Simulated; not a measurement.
Random fluorite-type (Zr, Ce, Hf, Sn, Ti)O2 solid solution (96 atoms): cheaper and dearer calculations compared. The cell holds 96 atoms: 7 Ti, 64 O, 8 Sn, 8 Ce, 5 Hf and 4 Zr. Cell: a = 10.200 Å, b = 10.200 Å, c = 10.200 Å, α = 90.0°, β = 90.0°, γ = 90.0°. It derives from ZrO2 and TiO2, CeO2, HfO2 and SnO2. fluorite-type lattice (a = 5.1 A, the mean of the end members), 2 x 2 x 2 cells, metal sites filled at random with 4 Zr, 8 Ce, 5 Hf, 8 Sn, 7 Ti; not relaxed, displaced by a Gaussian of 0.02 A. The calculation used Kohn-Sham DFT, PBE, PAW (set soft_2), plane waves (and 4 further levels or steps), with cutoff 420 eV, 1×1×1 k-mesh, fixed occupations in one of its runs. The free energy per atom is -2604.6073 eV/atom. The density is 7.334 g/cm³ and the pressure is 10.38 GPa. The spacing of highest filled and lowest empty level is 1.346 eV and the wall time of the 8 DFT runs is 16 min. It took 9 runs, 16 min in all on 4 threads of Arm Neoverse V2, shared host (the runs of this entry). No finished run tests a higher cutoff or a denser k-mesh on its own, so convergence there is open. Of the numerical variants, crystal.symmetry.detect = false and scf.algorithm = "density_mixing" (0 %) stays within 1 % of the reference. Accuracy low had no effect here: forces stay within 0.002 meV/Å and the energy within 0.002 meV/atom. In doubt: a part-filled 4f shell, where there is one, can sit in one of many states (in some of the runs), so energies may not be the lowest and differences between runs may mislead; derivatives with an open 4f shell can jump between states (in some of the runs), which bears on forces and vibrations. One k-point samples the zone, so gaps and level spacings can miss the band edges. The geometry was built by rule, was displaced at random and isn't relaxed at this level: its force components are 0.97 eV/Å r.m.s. The host structure and its lattice constant were typed by rule, without a check against the phase diagram. The main run has no spin polarisation, so moments on Ce can't form in it, and no Hubbard term. No spin–orbit coupling is included, so levels derived from the heavy atoms are approximate.

[Hosts, paths, dates, database ids (printed as entryN), source tags and the programs' standing remarks are cut or masked in the printed files.]
